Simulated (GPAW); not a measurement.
Computed results, one entry a study.

```xyz
13
Lattice="9.000 0.000 0.000 0.000 9.000 0.000 0.000 0.000 27.320" Properties=species:S:1:pos:R:3 subject="Ballistic transport through a Fe chain with a Ni atom bridging one bond, from relaxation to T(E)" method="GPAW LCAO, PAW setups; Landauer transmission from Green's functions with principal layers (ASE), zero bias (and 2 further levels or steps)" program="GPAW 26.7.0" settings_of_one_run="DZP basis, PBE, grid spacing 0.18 Å, smearing width 0.1 eV, energies (-2, 2, 0.025) eV, broadening 0.0001 eV, 1×1×3 SCF mesh, 17 k-points along the leads, period 6.78 Å, temperature 300 K, bias (0.1, 0.2, 0.5, 1, 1.5, 2) V, collinear spin, starting moments on Fe and Ni, summing to 37 μB" cost="7 runs, 2.1 h in all on 1 thread of Arm Neoverse N1, shared host (the runs of this entry)" notes="The leads kept an estimated spacing and the cell its length, so the junction may be under some tension or compression. The geometry comes from the orbital basis, which tends to overbind, and kept the symmetry of the start, so a structure of lower symmetry may lie lower. The currents use the zero-bias T(E) throughout, which holds only while the bias is small against the distance to the nearest feature. One magnetic start was tried; another order may lie lower. Within about eight thermal energies of the Fermi level ln T(E) bends sharply from one computed energy to the next, or the lead’s channel count changes, so the thermal averages, above all the thermopower, rest on an interpolation that may be rough." conductance="1.60 G₀" transmission_at_the_fermi_level_mean_of_the_spins="1.49"
Fe    4.500    4.500    1.130
Fe    4.500    4.500    3.390
Fe    4.500    4.500    5.650
Fe    4.500    4.500    7.910
Fe    4.500    4.500   10.170
Fe    3.500    4.500   12.364
Ni    5.260    4.500   13.660
Fe    3.500    4.500   14.956
Fe    4.500    4.500   17.150
Fe    4.500    4.500   19.410
Fe    4.500    4.500   21.670
Fe    4.500    4.500   23.930
Fe    4.500    4.500   26.190
```

[Logs are printed without paths, hosts, clocks, repeated set-up lines and the standing remarks that a program may print on its own settings, such as how far it seeks lower states.]

[Hosts, paths, dates, database ids (printed as entryN), source tags and the programs' standing remarks are cut or masked in the printed files.]
